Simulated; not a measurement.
**Pb on Zr(0001), hcp start, 2x2 cell: photoemission fingerprints**

What would XPS and UPS show for Pb on Zr(0001), hcp start, 2x2 cell?

Method: DFT, PBE, plane-wave PAW, default files, scalar-relativistic.

Most raw output is cut from this account.

### Step 1. The structure

The cell holds 4 atoms: 4 Zr. Its edges and angles: a = 3.230 Å, b = 3.230 Å, c = 22.755 Å, α = 90.0°, β = 90.0°, γ = 60.0°. It derives from Zr. Vacuum lies along c.

### Step 2. The clean face

The clean face is the reference for what the added atoms change.

input.yaml reads:

```yaml
crystal:
  lattice:
    - [3.23, 0.0, 0.0]
    - [1.615, 2.7972620542, 0.0]
    - [0.0, 0.0, 22.755]
  atoms:
    - { symbol: Zr, position: [0.0, 0.0, 0.670402109] }
    - { symbol: Zr, position: [0.666666667, 0.666666667, 0.556800703] }
    - { symbol: Zr, position: [0.0, 0.0, 0.443199297] }
    - { symbol: Zr, position: [0.666666667, 0.666666667, 0.329597891] }
kpoints:
  mp_grid: { grid: [18, 18, 1] }
scf:
  occupations: { method: fermi_dirac, width: 0.05 }
  n_extra_bands: 12
hamiltonian:
  xc: pbe
  pseudopotentials: { kind: paw }
output:
  forces: true
  write_potential: true
  volumetric_format: []
  dos:
    projected: true
    de: 0.05
    e_range: [-30, 12]
    method: { smearing: { sigma: 0.1, scheme: gaussian } }
efield:
  axis: 3
  dipole_correction: true
relax:
  f_tol: 0.03
  max_steps: 50
  constraints: [{ sites: [2, 3] }]
```

Command:

```sh
> dft run input.yaml --threads 8 --pin off --max-ram 20480MiB --backend cpu --events-out ev --progress --plain --runs-dir out
```

Run time: 9.2 s. Hardware: 8 threads of Arm Neoverse V2, shared host; peak memory 0.82 GiB; 70 s of CPU time.

Relaxation path:

| step | energy less that of the first step (eV) | largest force component (eV/Å) |
| --- | --- | --- |
| 1 | 0.0000 | 0.6210 |
| 2 | -0.0241 | 0.5316 |
| 3 | -0.0446 | 0.0689 |
| 4 | -0.0452 | 0.0247 |

The run keeps the 6 symmetry operations that it works with, so distortions that break them were not tested.

The atoms that moved most (Å):

```csv
atom,dx,dy,dz,length
Zr2,0.000,0.000,0.090,0.090
Zr1,0.000,0.000,-0.063,0.063
```

Numbers from this step:

```yaml
free_energy: -16733.4937 eV
energy_at_zero_smearing: -16733.4638 eV
smearing_term_ts: 0.05965 eV
fermi_energy: 4.186 eV
symmetry_operations: 6
zero_of_energy: Fermi level
share_of_occupied_states_in_no_projected_shell: 0.0069 of the occupied states in the window
dos_at_the_fermi_level: 7.377 states/eV/cell
work_function_upper_face: 4.159 eV
work_function_lower_face: 4.181 eV
```

The DOS has structure finer than the step of the table below, so its rows give means over 1 eV, whole bins alone (the curve runs from -29.1 to 2.77 eV). Peaks (eV: height): total -27.2: 26.1, -26.7: 27.0, -0.8: 8.27, 0.9: 9.67; Zr 4d -0.8: 7.21, 0.4: 7.21, 0.9: 8.62, 1.7: 6.59; Zr 5s -3.8: 0.850, -2.7: 1.38, -2.2: 1.24, -0.8: 0.781; Zr 5p* 0.7: 0.618, 1.4: 0.607, 1.8: 0.480, 2.5: 0.297; Zr 4p -27.2: 25.6, -26.7: 26.7.

* holds the states left over by the projection beside any projected weight of its own. DOS against E, zero at the Fermi level; means over each step; values in states/eV/cell:

```csv
E (eV),total,Zr 4d,Zr 5s,Zr 5p*,Zr 4p
-28,0.0370,3.0e-4,2.2e-4,0,0.0365
-27,19.4,0.170,0.121,0,19.1
-26,4.61,0.0192,0.00666,0,4.59
-25,0,0,0,0,0
-24,0,0,0,0,0
-23,0,0,0,0,0
-22,0,0,0,0,0
-21,0,0,0,0,0
-20,0,0,0,0,0
-19,0,0,0,0,0
-18,0,0,0,0,0
-17,0,0,0,0,0
-16,0,0,0,0,0
-15,0,0,0,0,0
-14,0,0,0,0,0
-13,0,0,0,0,0
-12,0,0,0,0,0
-11,0,0,0,0,0
-10,0,0,0,0,0
-9,0,0,0,0,0
-8,0,0,0,0,0
-7,0,0,0,0,0
-6,0,0,1.2e-5,0,0
-5,0.208,0.00203,0.202,0.00349,0
-4,0.614,0.0444,0.552,0.0181,0
-3,2.18,1.05,1.08,0.0525,0
-2,4.66,3.74,0.821,0.0990,0
-1,5.67,5.07,0.410,0.188,0
0,6.27,5.43,0.480,0.367,0
1,7.25,6.28,0.425,0.541,0
2,4.50,4.00,0.199,0.308,0
```

Maxima picked by a test of local sharpness, so broad peaks and shoulders can be missing; peaks within 0.45 eV of a curve's cut are left out. Valence peaks, by row:

```csv
photon energy (eV),binding energy (eV),height (% of the maximum within 13 eV),main shell,its share (%)
21.2,1.95,69.27,Zr 4d,99.83
21.2,0.8,100,Zr 4d,99.84
21.2,0.15,79.06,Zr 4d,99.81
40.8,27.15,471.7,Zr 4p,99.19
40.8,26.75,526.1,Zr 4p,99.41
40.8,1.95,68.94,Zr 4d,99
40.8,0.85,100,Zr 4d,99.33
40.8,0.15,83.25,Zr 4d,99.34
1487,27.15,1297,Zr 4p,99.65
1487,26.7,1572,Zr 4p,99.78
1487,4.2,4.387,Zr 5s,82.48
1487,3.75,5.819,Zr 5s,73.38
1487,1.95,70.84,Zr 4d,92.67
1487,0.8,100,Zr 4d,95.29
1487,0.15,78.29,Zr 4d,95.08
8048,27.15,4688,Zr 4p,99.76
8048,26.7,5675,Zr 4p,99.87
8048,4.95,14.23,Zr 5s,98.3
8048,4.6,17.3,Zr 5s,98.04
8048,4.2,31.53,Zr 5s,97.75
8048,3.75,37.66,Zr 5s,96.58
8048,2.5,93.92,Zr 5s,67.75
8048,2.2,98.15,Zr 5s,58.53
8048,0.8,100,Zr 4d,63.56
8048,0.15,78.81,Zr 4d,62.85
9252,27.15,4741,Zr 4p,99.74
9252,26.7,5737,Zr 4p,99.87
9252,4.95,15.86,Zr 5s,98.56
9252,4.6,19.28,Zr 5s,98.34
9252,4.2,35.11,Zr 5s,98.14
9252,3.75,41.83,Zr 5s,97.2
9252,2.5,97.75,Zr 5s,72.74
9252,2.2,100,Zr 5s,64.2
9252,0.8,96.17,Zr 4d,57.94
9252,0.15,75.86,Zr 4d,57.23
```

From the Fermi level. The planar mean, electrostatic potential by z:

| z (Å) | planar mean, electrostatic potential (eV) |
| --- | --- |
| 0.0 | 4.17 |
| 0.5 | 4.18 |
| 1.0 | 4.18 |
| 1.5 | 4.18 |
| 2.0 | 4.18 |
| 2.5 | 4.18 |
| 3.0 | 4.18 |
| 3.5 | 4.17 |
| 4.0 | 4.15 |
| 4.5 | 4.09 |
| 5.0 | 3.91 |
| 5.5 | 3.39 |
| 6.0 | 1.97 |
| 6.5 | -1.82 |
| 7.0 | -11.4 |
| 7.5 | -18.0 |
| 8.0 | -11.0 |
| 8.5 | -1.52 |
| 9.0 | -0.799 |
| 9.5 | -8.88 |
| 10.0 | -17.6 |
| 10.5 | -12.9 |
| 11.0 | -2.53 |
| 11.5 | 0.136 |
| 12.0 | -5.10 |
| 12.5 | -15.8 |
| 13.0 | -15.9 |
| 13.5 | -5.47 |
| 14.0 | -1.09 |
| 14.5 | -6.53 |
| 15.0 | -16.7 |
| 15.5 | -15.4 |
| 16.0 | -4.73 |
| 16.5 | 0.926 |
| 17.0 | 2.98 |
| 17.5 | 3.75 |
| 18.0 | 4.02 |
| 18.5 | 4.11 |
| 19.0 | 4.14 |
| 19.5 | 4.15 |
| 20.0 | 4.16 |
| 20.5 | 4.16 |
| 21.0 | 4.16 |
| 21.5 | 4.16 |
| 22.0 | 4.16 |
| 22.5 | 4.17 |

The spectra weight each projected shell by its atomic cross section (Dirac–Hartree–Slater) and angular factor, for unpolarised light with the analyser at 54.7° from the beam. Broadening, on top of any smearing of the DOS itself: a Gaussian of 0.2 eV and a Lorentzian of 0.05 eV plus 0 times the binding energy (full widths), Fermi edge at 77 K. Each atom is damped by exp[−depth/(λ cos θ)], θ = 45° from the normal, λ from the universal curve. Curves are cut 10 eV under the photon energy, above any shell that the free atom's threshold puts out of reach, or at the lower edge of the window: 11.2 eV at 21.2 eV, 29.1 eV at 40.8 eV, 29.1 eV at 1486.7 eV, 29.1 eV at 8047.8 eV and 29.1 eV at 9251.7 eV. Dipole terms alone, which is rough above 3 keV; no background, satellites or final-state effects.

Share of each shell in the spectrum's area (%), by photon energy:

```csv
shell,21.2 eV,40.8 eV,1486.7 eV,8047.8 eV,9251.7 eV
Zr 5s,0.2,0.4,1.2,3.1,3.4
Zr 4p,0.0,70.9,87.8,94.7,94.7
Zr 4d,99.8,28.7,10.9,2.2,1.9
```

Cross sections used, in Mb an electron:

```
shell  21.2 eV  40.8 eV  1486.7 eV  8047.8 eV  9251.7 eV
Zr 5s    0.033    0.038     2.2e-4     7.7e-6     5.6e-6
Zr 4p        -      1.0     0.0024     3.5e-5     2.3e-5
Zr 4d      5.5     0.79     5.6e-4     1.5e-6     8.7e-7
```

At the Fermi level the DOS is 7.38 states/eV a cell, and on the broadened curves Zr 4d holds 86 % of the total there.

### Step 3. Relaxation

System of this step: Zr16Pb. The cell holds 17 atoms: 1 Pb and 16 Zr. Cell: a = 6.460 Å, b = 6.460 Å, c = 24.605 Å, α = 90.0°, β = 90.0°, γ = 60.0°. It derives from Zr. How the cell was made: adsorbate; added: Pb; site: hcp; coverage 0.25 monolayer; cell: 2x2; on one face. Regions: ad, 1 atom (1 Pb); L1, 4 atoms (4 Zr); L2, 4 atoms (4 Zr); L3, 4 atoms (4 Zr); rest, 4 atoms (4 Zr). Vacuum lies along c.

The cut or typed positions aren't at rest, and spectra shift with geometry, so the relaxation comes first. 8 atoms are held to stand for the bulk. A dipole correction cancels the field between unlike faces.

input.yaml reads:

```yaml
crystal:
  lattice:
    - [6.46, 0.0, 0.0]
    - [3.23, 5.5945241084, 0.0]
    - [0.0, 0.0, 24.605]
  atoms:
    - { symbol: Pb, position: [0.334328633, 0.333333333, 0.695183906] }
    - { symbol: Zr, position: [0.0, 0.0, 0.619995936] }
    - { symbol: Zr, position: [0.5, 0.0, 0.619995936] }
    - { symbol: Zr, position: [0.0, 0.5, 0.619995936] }
    - { symbol: Zr, position: [0.5, 0.5, 0.619995936] }
    - { symbol: Zr, position: [0.833333333, 0.333333333, 0.514935989] }
    - { symbol: Zr, position: [0.333333333, 0.333333333, 0.514935989] }
    - { symbol: Zr, position: [0.833333333, 0.833333333, 0.514935989] }
    - { symbol: Zr, position: [0.333333333, 0.833333333, 0.514935989] }
    - { symbol: Zr, position: [0.0, 0.0, 0.409876041] }
    - { symbol: Zr, position: [0.5, 0.0, 0.409876041] }
    - { symbol: Zr, position: [0.0, 0.5, 0.409876041] }
    - { symbol: Zr, position: [0.5, 0.5, 0.409876041] }
    - { symbol: Zr, position: [0.833333333, 0.333333333, 0.304816094] }
    - { symbol: Zr, position: [0.333333333, 0.333333333, 0.304816094] }
    - { symbol: Zr, position: [0.833333333, 0.833333333, 0.304816094] }
    - { symbol: Zr, position: [0.333333333, 0.833333333, 0.304816094] }
kpoints:
  mp_grid: { grid: [6, 6, 1] }
scf:
  occupations: { method: fermi_dirac, width: 0.05 }
  n_extra_bands: 14
hamiltonian:
  xc: pbe
  pseudopotentials: { kind: paw }
output:
  forces: true
  write_potential: true
  volumetric_format: []
efield:
  axis: 3
  dipole_correction: true
relax:
  f_tol: 0.03
  max_steps: 45
  constraints: [{ sites: [9, 10, 11, 12, 13, 14, 15, 16] }]
```

It took 3.3 min on 8 threads; peak memory 4.4 GiB; 26 min of CPU time.

The steps of the relaxation:

```csv
step,energy less that of the first step (eV),largest force component (eV/Å)
1,0.0000,5.7923
2,-1.1433,1.8236
3,-1.3810,1.1635
4,-1.4806,0.5507
5,-1.5275,0.0509
6,-1.5275,0.0520
7,-1.5285,0.0099
```

The atoms that moved most (Å):

```csv
atom,dx,dy,dz,length
Pb1,-0.006,0.000,0.569,0.569
Zr2,0.000,0.000,0.122,0.122
Zr8,0.029,0.017,0.100,0.105
Zr6,0.000,-0.033,0.100,0.105
Zr9,-0.029,0.017,0.100,0.105
Zr4,0.054,-0.031,-0.076,0.099
Zr3,0.000,0.063,-0.076,0.099
Zr5,-0.054,-0.031,-0.076,0.098
```

This step gave:

| Item | Value |
| --- | --- |
| free energy | -78841.2338 eV |
| energy at zero smearing | -78841.1431 eV |
| smearing term TS | 0.1815 eV |
| Fermi energy | 3.983 eV |
| symmetry operations | 1 |
| work function, upper face | 4.354 eV |
| work function, lower face | 4.186 eV |

The relaxation ends 90 meV an atom lower, with a largest force component of 0.0099 eV/Å on the free atoms. For the work function, upper face, step 2 gave 4.16 eV; this run, with 17 atoms, gives 4.35 eV (+5 %).

### Step 4. Layer-resolved bands, DOS and potential

The main run: bands along the zone's path, each state's share in the top and middle regions, the DOS and the planar potential. The cell holds 4 small cells, so the bands are unfolded.

input.yaml reads:

```yaml
crystal:
  lattice:
    - [6.46, 0.0, 0.0]
    - [3.23, 5.5945241084, 0.0]
    - [0.0, 0.0, 24.605]
  atoms:
    - { symbol: Pb, position: [0.3333489986, 0.3333378991, 0.7183057088] }
    - { symbol: Zr, position: [6.4445e-06, 1.0825e-06, 0.6249658171] }
    - { symbol: Zr, position: [0.4943846191, 0.0112422849, 0.6169148345] }
    - { symbol: Zr, position: [0.0112467834, 0.4943794528, 0.6169142281] }
    - { symbol: Zr, position: [0.4943847235, 0.4943789019, 0.616914616] }
    - { symbol: Zr, position: [0.8363108383, 0.3274008938, 0.5190026633] }
    - { symbol: Zr, position: [0.3333481685, 0.3333323326, 0.5132016081] }
    - { symbol: Zr, position: [0.8363082523, 0.8362971945, 0.5190039482] }
    - { symbol: Zr, position: [0.3274060586, 0.8363027207, 0.5190020362] }
    - { symbol: Zr, position: [0.0, 0.0, 0.409876041] }
    - { symbol: Zr, position: [0.5, 0.0, 0.409876041] }
    - { symbol: Zr, position: [0.0, 0.5, 0.409876041] }
    - { symbol: Zr, position: [0.5, 0.5, 0.409876041] }
    - { symbol: Zr, position: [0.833333333, 0.333333333, 0.304816094] }
    - { symbol: Zr, position: [0.333333333, 0.333333333, 0.304816094] }
    - { symbol: Zr, position: [0.833333333, 0.833333333, 0.304816094] }
    - { symbol: Zr, position: [0.333333333, 0.833333333, 0.304816094] }
kpoints:
  mp_grid: { grid: [6, 6, 1] }
scf:
  occupations: { method: fermi_dirac, width: 0.05 }
  n_extra_bands: 26
hamiltonian:
  xc: pbe
  pseudopotentials: { kind: paw }
output:
  forces: true
  write_potential: true
  volumetric_format: []
  dos:
    projected:
      site_lists:
        adsorbate: [0]
        layer_1: [1, 2, 3, 4]
        layer_2: [5, 6, 7, 8]
        layer_3: [9, 10, 11, 12]
        other_layers: [13, 14, 15, 16]
    de: 0.05
    e_range: [-30, 12]
    method: { smearing: { sigma: 0.15, scheme: gaussian } }
  eigenstates:
    kpoints:
      - [0.33333333, -0.33333333, 0.0]
      - [0.25, -0.375, 0.0]
      - [0.16666667, -0.41666667, 0.0]
      - [0.08333333, -0.45833333, 0.0]
      - [0.0, 0.5, 0.0]
      - [-0.08333333, 0.45833333, 0.0]
      # [... 29 more points ...]
      - [0.25, 0.5, 0.0]
      - [0.29166667, -0.41666667, 0.0]
    e_range: [-8.0, 4.0]
    unfold:
      supercell_matrix: [[2, 0, 0], [0, 2, 0], [0, 0, 1]]
      layers:
        axis: 3
        edges: [0.142248, 0.43341, 0.43351, 0.567858, 0.567958, 0.880872]
efield:
  axis: 3
  dipole_correction: true
```

It took 2.2 min on 8 threads; peak memory 6.7 GiB; 18 min of CPU time.

Numbers from this step:

- Fermi energy: 3.981 eV
- symmetry operations: 2
- share of occupied states in no projected shell: 0.0067 of the occupied states in the window
- DOS at the Fermi level: 22.68 states/eV/cell

A(k,E), total over k along the path and E. Zero: Fermi level.

Values in eV⁻¹, 12 rows by 16 columns, each cell a mean:
```
0.7 1.8 3.6 2.6 3.9 7.6 9.3 8.7 6.3 3.3 3.6 4.6 4.1 3.9 2.0 0.7
5.1 4.2 3.2 3.2 3.7 5.2 5.1 5.3 4.6 3.2 3.2 1.9 1.8 2.7 3.9 5.0
3.5 3.7 3.3 3.2 4.0 2.2 1.4 1.6 3.1 3.6 2.1 1.5 1.7 2.0 3.6 3.7
5.8 4.4 4.5 3.9 1.2 0.3 0.2 0.2 0.4 1.9 3.0 2.8 2.3 2.4 3.5 5.6
1.9 3.4 2.8 1.7 1.4 0.2 0.1 0.1 0.6 1.8 2.4 2.3 2.4 3.2 3.8 1.9
0.1 0.1 1.1 1.6 1.3 2.0 1.2 1.4 1.9 1.3 2.0 3.2 3.5 2.5 0.3 0.1
0.0 0.1 0.1 1.0 1.2 1.0 1.3 1.1 1.1 1.4 0.8 0.1 0.1 0.1 0.1 0.0
0.0 0.0 0.0 0.1 1.1 1.1 1.2 1.2 1.0 0.6 0.0 0.0 0.0 0.0 0.0 0.0
0.0 0.0 0.0 0.0 0.1 1.0 1.2 1.1 0.6 0.0 0.0 0.0 0.0 0.0 0.0 0.0
0.0 0.0 0.0 0.0 0.0 0.0 0.1 0.1 0.0 0.0 0.0 0.0 0.0 0.0 0.0 0.0
0.0 0.0 0.0 0.0 0.0 0.0 0.0 0.0 0.0 0.0 0.0 0.0 0.0 0.0 0.0 0.0
0.0 0.0 0.0 0.0 0.0 0.0 0.0 0.0 0.0 0.0 0.0 0.0 0.0 0.0 0.0 0.0
```
Columns: k along the path (Å⁻¹) from 0 to 3.07; rows upwards: E (eV) from -7.7 to 1.50.

A(k,E), top over k along the path and E. Zero: Fermi level.

Ten even steps from '_' (0.00 eV⁻¹) to '@' (3.83 eV⁻¹), each cell a mean:
```
____....::--::..--++==========++==--::::::------====::....__
......--==::::..::--**%%@@@@**==--::::::----::::::::--......
..::--::..::::::::----==----==--::::::::..........::::--::..
%%++--::::..::::--::::........::::::::....________....--++%%
..::--::......::::::..........::..::....::::--------::::::..
::::::--==--::::::..____________::::::::..............::::::
------======--....________________..::--::............::====
::::::..........________________________..::....::::--::::::
__....::..........________________................::::::..__
________....____....__________......__..::::------::..______
____________....__................__............____________
________________..__..........____..________________________
__________________..__________....__________________________
____________________..........______________________________
____________________________________________________________
____________________________________________________________
____________________________________________________________
____________________________________________________________
____________________________________________________________
____________________________________________________________
____________________________________________________________
____________________________________________________________
```
Columns: k along the path (Å⁻¹) from 0 to 3.07; rows upwards: E (eV) from -7.7 to 1.50.

A(k,E), middle over k along the path and E. Zero: Fermi level.

Values in eV⁻¹, 12 rows by 16 columns, each cell a mean:
```
0.14 0.46 1.02 0.89 1.31 2.17 2.60 2.45 1.92 1.19 1.36 1.54 1.30 0.90 0.38 0.13
0.78 0.91 1.01 0.96 0.88 1.29 1.42 1.40 1.06 0.73 0.68 0.41 0.44 0.81 0.70 0.75
0.79 0.86 0.57 0.56 1.00 0.58 0.29 0.36 0.87 0.93 0.58 0.40 0.41 0.60 1.21 0.89
2.20 1.32 1.20 1.16 0.36 0.05 0.04 0.04 0.10 0.54 0.79 0.85 0.83 0.72 0.98 2.12
0.85 1.41 1.07 0.58 0.47 0.05 0.03 0.03 0.21 0.60 0.71 0.50 0.36 0.73 1.47 0.85
0.04 0.05 0.48 0.44 0.33 0.64 0.48 0.51 0.56 0.29 0.63 1.22 1.41 1.09 0.13 0.04
0.02 0.02 0.03 0.45 0.27 0.19 0.25 0.21 0.21 0.44 0.39 0.05 0.04 0.03 0.02 0.02
0.01 0.01 0.01 0.03 0.53 0.27 0.24 0.25 0.39 0.26 0.02 0.01 0.01 0.01 0.01 0.01
0.00 0.00 0.00 0.01 0.04 0.48 0.54 0.52 0.29 0.01 0.01 0.01 0.01 0.01 0.00 0.00
0.00 0.00 0.00 0.00 0.01 0.01 0.03 0.02 0.01 0.00 0.00 0.00 0.00 0.00 0.00 0.00
0.00 0.00 0.00 0.00 0.00 0.00 0.01 0.01 0.00 0.00 0.00 0.00 0.00 0.00 0.00 0.00
0.00 0.00 0.00 0.00 0.00 0.00 0.00 0.00 0.00 0.00 0.00 0.00 0.00 0.00 0.00 0.00
```
Columns: k along the path (Å⁻¹) from 0 to 3.07; rows upwards: E (eV) from -7.7 to 1.50.

(Part 1 of 3 ends here.)

[Logs are printed without paths, hosts, clocks, repeated set-up lines and the standing remarks that a program may print on its own settings, such as how far it seeks lower states.]

[Hosts, paths, dates, database ids (printed as entryN), source tags and the programs' standing remarks are cut or masked in the printed files.]

[Maps of the electrostatic potential energy from the program leave out the sawtooth potential of an applied field or a dipole correction, so their vacuum need not be flat; work functions include it.]
